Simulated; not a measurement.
**CCH3 on Au(111), hcp start, 2x2 cell: work function, bands and core levels**

What would XPS and UPS show for CCH3 on Au(111), hcp start, 2x2 cell? Spin–orbit coupling is left out of the bands throughout.

Program: an electronic-structure code. Level of theory: DFT, PBE, plane-wave PAW, scalar-relativistic; PAW set soft_1. Results are calculated unless marked as measured.

## Step 1: Starting point

The cell holds 4 atoms: 4 Au. Cell: a = 2.942 Å, b = 2.942 Å, c = 22.205 Å, α = 90.0°, β = 90.0°, γ = 60.0°. It derives from Au. Vacuum lies along c.

As a file:

```cif
data_structure
_symmetry_space_group_name_H-M 'P 1'
_symmetry_Int_Tables_number 1
_cell_length_a 2.9416
_cell_length_b 2.9416
_cell_length_c 22.2053
_cell_angle_alpha 90.000
_cell_angle_beta 90.000
_cell_angle_gamma 60.000
_cell_volume 166.40
loop_
_atom_site_label
_atom_site_type_symbol
_atom_site_fract_x
_atom_site_fract_y
_atom_site_fract_z
_atom_site_occupancy
Au1 Au 0.00000 0.00000 0.66224 1
Au2 Au 0.66667 0.66667 0.55408 1
Au3 Au 0.33333 0.33333 0.44592 1
Au4 Au 0.00000 0.00000 0.33776 1
```

## Step 2: The clean face

The clean face is the reference for what the added atoms change.

File input.yaml:

```yaml
crystal:
  lattice:
    - [2.9415642097, 0.0, 0.0]
    - [1.4707821049, 2.5474693325, 0.0]
    - [0.0, 0.0, 22.2053313595]
  atoms:
    - { symbol: Au, position: [0.0, 0.0, 0.662243275] }
    - { symbol: Au, position: [0.666666667, 0.666666667, 0.554081092] }
    - { symbol: Au, position: [0.333333333, 0.333333333, 0.445918908] }
    - { symbol: Au, position: [0.0, 0.0, 0.337756725] }
kpoints:
  mp_grid: { grid: [18, 18, 1] }
scf:
  occupations: { method: fermi_dirac, width: 0.05 }
  n_extra_bands: 12
hamiltonian:
  xc: pbe
  pseudopotentials: { kind: paw, paw: { folder: soft_1 } }
output:
  forces: true
  write_potential: true
  volumetric_format: []
  dos:
    projected: true
    de: 0.05
    e_range: [-30, 12]
    method: { smearing: { sigma: 0.1, scheme: gaussian } }
efield:
  axis: 3
  dipole_correction: true
relax:
  f_tol: 0.03
  max_steps: 50
  constraints: [{ sites: [2, 3] }]
```

On the command line:

```bash
$ dft run input.yaml --threads 8 --pin off --max-ram 40960MiB --backend cuda --events-out ev --progress --plain --runs-dir out
```

Numbers of over 12 decimals in the logs are rounded to 6 here.

What it wrote:

```text
The last accepted step is kept in <dir> (removed where the run ends without a failure and the disk answers)
scf.n_extra_bands = 12 over 38 filled bands (N_el = 76.0): the run solves 50 bands
Engine: dft, aarch64-unknown-linux-gnu
Pseudopotentials: kind: paw
Pseudopotential: Au, paw, valence charge 19, recommended cutoff 420 eV (normal), soft_1/Au.paw
Functional definition: PBE
  parameter kappa = 0.804
  parameter beta = 0.066725
  exchange = pbe_x(kappa = kappa, mu = beta*pi^2/3)
  correlation = pbe_c(beta = beta)
[...]
Crystal: 4 atoms, lattice volume = 166.397 Å³
Basis set: ecut = 420 eV, 3207 PW (Γ), exchange–correlation on 40×40×300 points (8 copies of the dense FFT grid, shifted against one another)
Bands: 50, of which v1, the nominal top of the filled ones, is band 38 counted from 1 (37 counted from 0)
Symmetry: 6 space group operations
k-points: 37 of 324 (time reversal used)
Non-local potential: Au, projectors of the file, l = 0: 3, l = 1: 2, l = 2: 2, l = 3: 1
PAW form: soft (Blöchl's): semilocal exchange-correlation on the pseudo side does not see the compensation charge
PAW one-centre angular grid: Au, 590 points (default); XC on 64 Gauss nodes
Initial density: superposition of atomic densities (neutral atoms: chi_scale 0, normalization atom)
Initial wavefunctions: pseudopotential atomic-orbital guess
[...]
Functional: x = pbe(κ = 0.804, μ = 0.219515), c = pbe(β = 0.066725)
SCF iter   1: F=—  HF=-52605.106037 eV  |F-HF|=—  |Δ(HF+E_count)|=         —  Δρ=4.17e-2  dr2=3.61e0  ethr=3.10e-3  p=0.000 e·Å  D=1.78e-13 V/Å  ΔV_dip=-0.00 eV  dr2_dipole=3.05e-8  V_vac-E_F(+/−)=4.33/4.33 eV  ⟨swp⟩=7.5  Hψ=8170  notcnv=0  defer=69
efield: sawtooth ramp at fractional position 0.9500 (placed from the atoms, in the widest stretch of the axis that holds none; the zero of the levels goes with the place), width 0.1000; the density the first Hamiltonian is built on has a dipole p = 0.000 e·Å; the dipole correction subtracts the counter field D = 1.78e-13 V/Å, which shifts the + side's vacuum level by -0.00 eV against the − side's; the planar-averaged density in the ramp window peaks in size at 1.8e-5 e/Å³
preconditioner: auto → LDOS  [metal: Δε(μ)=0.057 eV  Ē_g=10.029 eV  σ=0.050 eV  W_gap=0.28  n_scr=16 (ndim 8)  ℏωp=19.1 eV  f_vac=0.527  D(μ)=1.26/eV (n_scr^D=8)  β→1.0]
SCF iter   2: F=—  HF=-52605.204106 eV  |F-HF|=—  |Δ(HF+E_count)|=   9.81e-2  Δρ=4.53e-2  dr2=3.21e0  ethr=3.10e-3  p=-0.000 e·Å  D=-4.46e-5 V/Å  ΔV_dip=0.00 eV  dr2_dipole=3.98e-7  V_vac-E_F(+/−)=5.77/5.77 eV  ⟨swp⟩=3.1  Hψ=4483  notcnv=0  defer=175
[...]
SCF iter   7: F=-52604.167274 eV  HF=-52604.167275 eV  |F-HF|=1.01e-6  |Δ(HF+E_count)|=   5.58e-6  Δρ=2.46e-5  dr2=2.07e-6  ethr=2.31e-8  p=-0.000 e·Å  D=-1.07e-7 V/Å  ΔV_dip=0.00 eV  dr2_dipole=6.61e-11  V_vac-E_F(+/−)=5.25/5.25 eV  ⟨swp⟩=19.1  Hψ=18644  notcnv=0
SCF 1 converged in 7 iterations: F = -52604.167274 eV  dr2 = 2.07e-6
  greatest PAW one-centre occupation: 1.000 electrons in one spin orbital (limit 2), on the Au atom at site 0 (counted from 0), in its partial waves of l = 0
relax step   1: F+E_penalty+E_count = -52604.16727428 eV  Δ(F+E_penalty+E_count) = +0.000e0 eV  max|allowed force component| = 1.497e-1 eV/Å  Δτ_max = 0.0000 Å  (7 SCF iters, dr2 threshold 2.25e-5 eV, accepted)
[...]
iter 1 solved again at ethr=9.72e-6 eV; its pass at ethr=3.10e-3 eV (dr2=7.39e-3 eV) is discarded
SCF iter   1: F=—  HF=-52604.165601 eV  |F-HF|=—  |Δ(HF+E_count)|=         —  Δρ=1.48e-3  dr2=7.73e-3  ethr=9.72e-6  p=-0.000 e·Å  D=-2.15e-7 V/Å  ΔV_dip=0.00 eV  dr2_dipole=2.31e-3  V_vac-E_F(+/−)=5.26/5.26 eV  ⟨swp⟩=2.6  Hψ=6158  notcnv=0  defer=181
efield: sawtooth ramp at fractional position 0.9500 (handed on by an earlier solve), width 0.1000; the density the first Hamiltonian is built on has a dipole p = -0.000 e·Å; the dipole correction subtracts the counter field D = -2.15e-7 V/Å, which shifts the + side's vacuum level by +0.00 eV against the − side's; the planar-averaged density in the ramp window peaks in size at 1.8e-5 e/Å³
[...]
SCF 2 converged in 5 iterations: F = -52604.166265 eV  dr2 = 1.36e-6
[...]
relax step   2: F+E_penalty+E_count = -52604.16626494 eV  Δ(F+E_penalty+E_count) = +1.009e-3 eV  max|allowed force component| = 1.870e-1 eV/Å  Δτ_max = 0.0552 Å  (5 SCF iters, dr2 threshold 1.40e-6 eV, rejected (line search))
[...]
SCF 3 converged in 6 iterations: F = -52604.168954 eV  dr2 = 3.86e-8
[...]
relax step   3: F+E_penalty+E_count = -52604.16895372 eV  Δ(F+E_penalty+E_count) = -1.679e-3 eV  max|allowed force component| = 3.324e-3 eV/Å  Δτ_max = 0.0228 Å  (6 SCF iters, accepted)
[...]
SCF converged after 6 iterations
Free energy (F): -52604.168954 eV
Harris-Foulkes:  -52604.168954 eV  (|F-HF|=2.00e-8)
Internal energy: -52604.153168 eV  (E = F + TS)
E sigma→0 (E₀):  -52604.161061 eV
Entropy (-TS):   -0.015786 eV (-3.947 meV/atom)
Fermi energy:    5.217616 eV
Dipole field:    D = -0.000554 V/Å  (p = -0.000509 e·Å, saw-weighted, corrected)
Work function:   Φ+ = 5.2625 eV   Φ− = 5.2502 eV
Levels:          The Fermi level and band energies are counted from a zero that moves with the ramp; work functions are not
--- Per-component energies (eV) ---
  E_band       = -1959.006671
  E_kinetic    = 2308.303215
  E_local      = -93278.538176  (includes V_loc(G=0)·N_el)
  E_nonlocal   = 392.822296
  E_hartree    = 45623.164731
  E_xc         = -858.034189
  E_vxc        = -1041.376298  (∫ρ·V_xc dr)
  E_paw        = -38927.319336  (= ΣΔE_a)
  E_vpaw       = -1586.523956  (= ΣTr[D̂ρ^β])
  E_aug_tail   = 0.006583  (compensation charges beyond the density's cutoff)
  E_efield     = 0.000000  (sawtooth field / dipole correction)
  E_vefield    = -0.000246  (∫n·V_field dr)
  E_ewald      = 32135.441709
  E_smearing   = -0.015786  (= −TS)
  E_closure    = 0.000000  (closes the sum)
  Σ components = -52604.168954   (vs F -52604.168954, Δ=0.00e0)
--- Forces (eV/Å), atoms counted from 1 ---
  atom   1  Au     0.00000000     0.00000000     0.00332441
  atom   2  Au     0.00000000     0.00000000     0.00056886
  atom   3  Au     0.00000000    -0.00000000     0.06458501
  atom   4  Au    -0.00000000    -0.00000000    -0.06846751
  max |Σ_I F_I| component: 1.08e-5 eV/Å
--- Band table (eV; the first three rows and the last of 37) ---
  k-point 0: bands = [... 34 lower, 2.5769, 3.0565, 3.0565, 3.3588, 3.3588, 4.2069, 5.6190, 9.8244, ... 8 higher]
  k-point 1: bands = [... 34 lower, 2.6524, 2.9281, 3.0547, 3.2584, 3.3622, 4.3918, 5.8780, 9.8721, ... 8 higher]
  k-point 2: bands = [... 34 lower, 2.5873, 2.7363, 3.0493, 3.2605, 3.3714, 4.7884, 6.5041, 10.0173, ... 8 higher]
  k-point 36: bands = [... 34 lower, 3.2227, 3.2244, 8.0187, 8.0225, 8.0640, 8.6475, 10.0054, 10.0102, ... 8 higher]
--- Relaxed structure (3 steps of the walk, 2 accepted, 0 SCFs on fresh bases) ---
  F+E_penalty+E_count = -52604.16895372 eV   max|allowed force component| = 3.324e-3 eV/Å
  atoms:
    - { symbol: Au, position: [0, 0, 0.662214] }
    - { symbol: Au, position: [0.666667, 0.666667, 0.553056] }
    - { symbol: Au, position: [0.333333, 0.333333, 0.445918908] }
    - { symbol: Au, position: [0.0, 0.0, 0.337757] }
```

Run time: 3.3 s. Hardware: 1 × NVIDIA GB200 with 8 threads of Arm Neoverse V2, shared host; peak memory 1.2 GiB.

Relaxation path:

```
step  energy less that of the first step (eV)  largest force component (eV/Å)
   1                                   0.0000                          0.1497
   2                                   0.0010                          0.1870
   3                                  -0.0017                          0.0033
```

Relaxation step 2 was tried and not accepted.

The run keeps the 6 symmetry operations that it works with, so distortions that break them were not tested.

The atoms that moved most (Å):

```
atom     dx     dy      dz  length
 Au2  0.000  0.000  -0.023   0.023
```

Final coordinates:

```xyz
4
Lattice="2.9416 0.0000 0.0000 1.4708 2.5475 0.0000 0.0000 0.0000 22.2053" Properties=species:S:1:pos:R:3
Au    0.0000    0.0000   14.7047
Au    2.9416    1.6983   12.2808
Au    1.4708    0.8492    9.9018
Au    0.0000    0.0000    7.5000
```

This step gave:

```yaml
free_energy: -52604.1690 eV
energy_at_zero_smearing: -52604.1611 eV
smearing_term_ts: 0.01579 eV
fermi_energy: 5.218 eV
symmetry_operations: 6
zero_of_energy: Fermi level
share_of_occupied_states_in_no_projected_shell: 0.0117 of the occupied states in the window
dos_at_the_fermi_level: 2.047 states/eV/cell
work_function_upper_face: 5.263 eV
work_function_lower_face: 5.250 eV
```

This run's widths, added to any smearing of the DOS itself: Gaussian 0.15 eV, Lorentzian 0.1 eV plus 0.03 an eV of depth. Table of intensity by binding energy, zero at the Fermi level; values in % of the maximum within 13 eV:

```
binding energy (eV)  21.2 eV  40.8 eV  1486.7 eV  9251.7 eV
               -1.0    0.710    0.713      0.716      0.746
               -0.5     1.02     1.02       1.04       1.11
                0.0     4.62     4.41       5.00       6.64
                0.5     6.62     6.59       7.01       8.82
                1.0     9.49     9.38       9.81       11.1
                1.5     36.8     37.2       36.9       37.7
                2.0     97.9     98.2       97.9       97.9
                2.5     92.0     94.9       91.4       91.4
                3.0     80.3     82.2       79.9       79.9
                3.5     81.2     83.4       80.8       81.3
                4.0     97.7     97.7       97.8       98.0
                4.5     66.0     65.3       66.2       66.4
                5.0     56.6     55.9       56.8       57.4
                5.5     51.9     50.3       52.7       54.8
                6.0     33.3     31.2       34.5       37.6
                6.5     13.4     12.4       14.3       17.1
                7.0     3.97     3.67       4.48       6.32
                7.5     2.03     1.87       2.41       3.79
                8.0     1.21     1.12       1.45       2.33
                8.5    0.843    0.776       1.03       1.72
                9.0    0.605    0.579      0.664      0.878
                9.5    0.470    0.457      0.491      0.565
               10.0    0.381    0.373      0.394      0.437
```

The planar mean, electrostatic potential oscillates, so the rows of the table below give means over windows of 1 Å about each position, cut where the curve ends. Its maxima inside the range that stand out by 2 % of the span (Å: eV): 8.7: 1.02, 11.1: 0.831, 13.5: 1.18. Its minima: 7.5: -15.4, 9.9: -15.7, 12.3: -15.7, 14.7: -15.4.

From the Fermi level. Table of planar mean, electrostatic potential by z; means over each step:

```
z (Å)  planar mean, electrostatic potential (eV)
    0                                       5.26
    1                                       5.25
    2                                       5.25
    3                                       5.25
    4                                       5.24
    5                                       5.17
    6                                       3.92
    7                                      -8.69
    8                                      -8.93
    9                                      -3.22
   10                                      -13.6
   11                                      -1.73
   12                                      -12.1
   13                                      -5.73
   14                                      -5.68
   15                                      -11.6
   16                                       2.75
   17                                       5.12
   18                                       5.25
   19                                       5.26
   20                                       5.26
   21                                       5.26
   22                                       5.26
```

The spectra weight each projected shell by its atomic cross section (Dirac–Hartree–Slater) and angular factor, for unpolarised light with the analyser at 60° from the beam. Broadening, on top of any smearing of the DOS itself: a Gaussian of 0.15 eV and a Lorentzian of 0.1 eV plus 0.03 times the binding energy (full widths), Fermi edge at 77 K. Each atom is damped by exp[−depth/(λ cos θ)], θ = 0° from the normal, λ from the universal curve. Curves are cut 10 eV under the photon energy, above any shell that the free atom's threshold puts out of reach, or at the lower edge of the window: 10.5 eV at 21.2 eV, 10.5 eV at 40.8 eV, 10.5 eV at 1486.7 eV and 10.5 eV at 9251.7 eV. Dipole terms alone, which is rough above 3 keV; no background, satellites or final-state effects.

Share of each shell in the spectrum's area (%), by photon energy:

```
shell  21.2 eV  40.8 eV  1486.7 eV  9251.7 eV
Au 6s      0.3      0.0        1.3        4.9
Au 5d     99.6     99.9       98.7       95.0
```

At the Fermi level the DOS is 2.05 states/eV a cell.

(Continued in part 2 of 3.)

[Logs are printed without paths, hosts, clocks, repeated set-up lines and the standing remarks that a program may print on its own settings, such as how far it seeks lower states.]

[Hosts, paths, dates, database ids (printed as entryN), source tags and the programs' standing remarks are cut or masked in the printed files.]

[Maps of the electrostatic potential energy from the program leave out the sawtooth potential of an applied field or a dipole correction, so their vacuum need not be flat; work functions include it.]
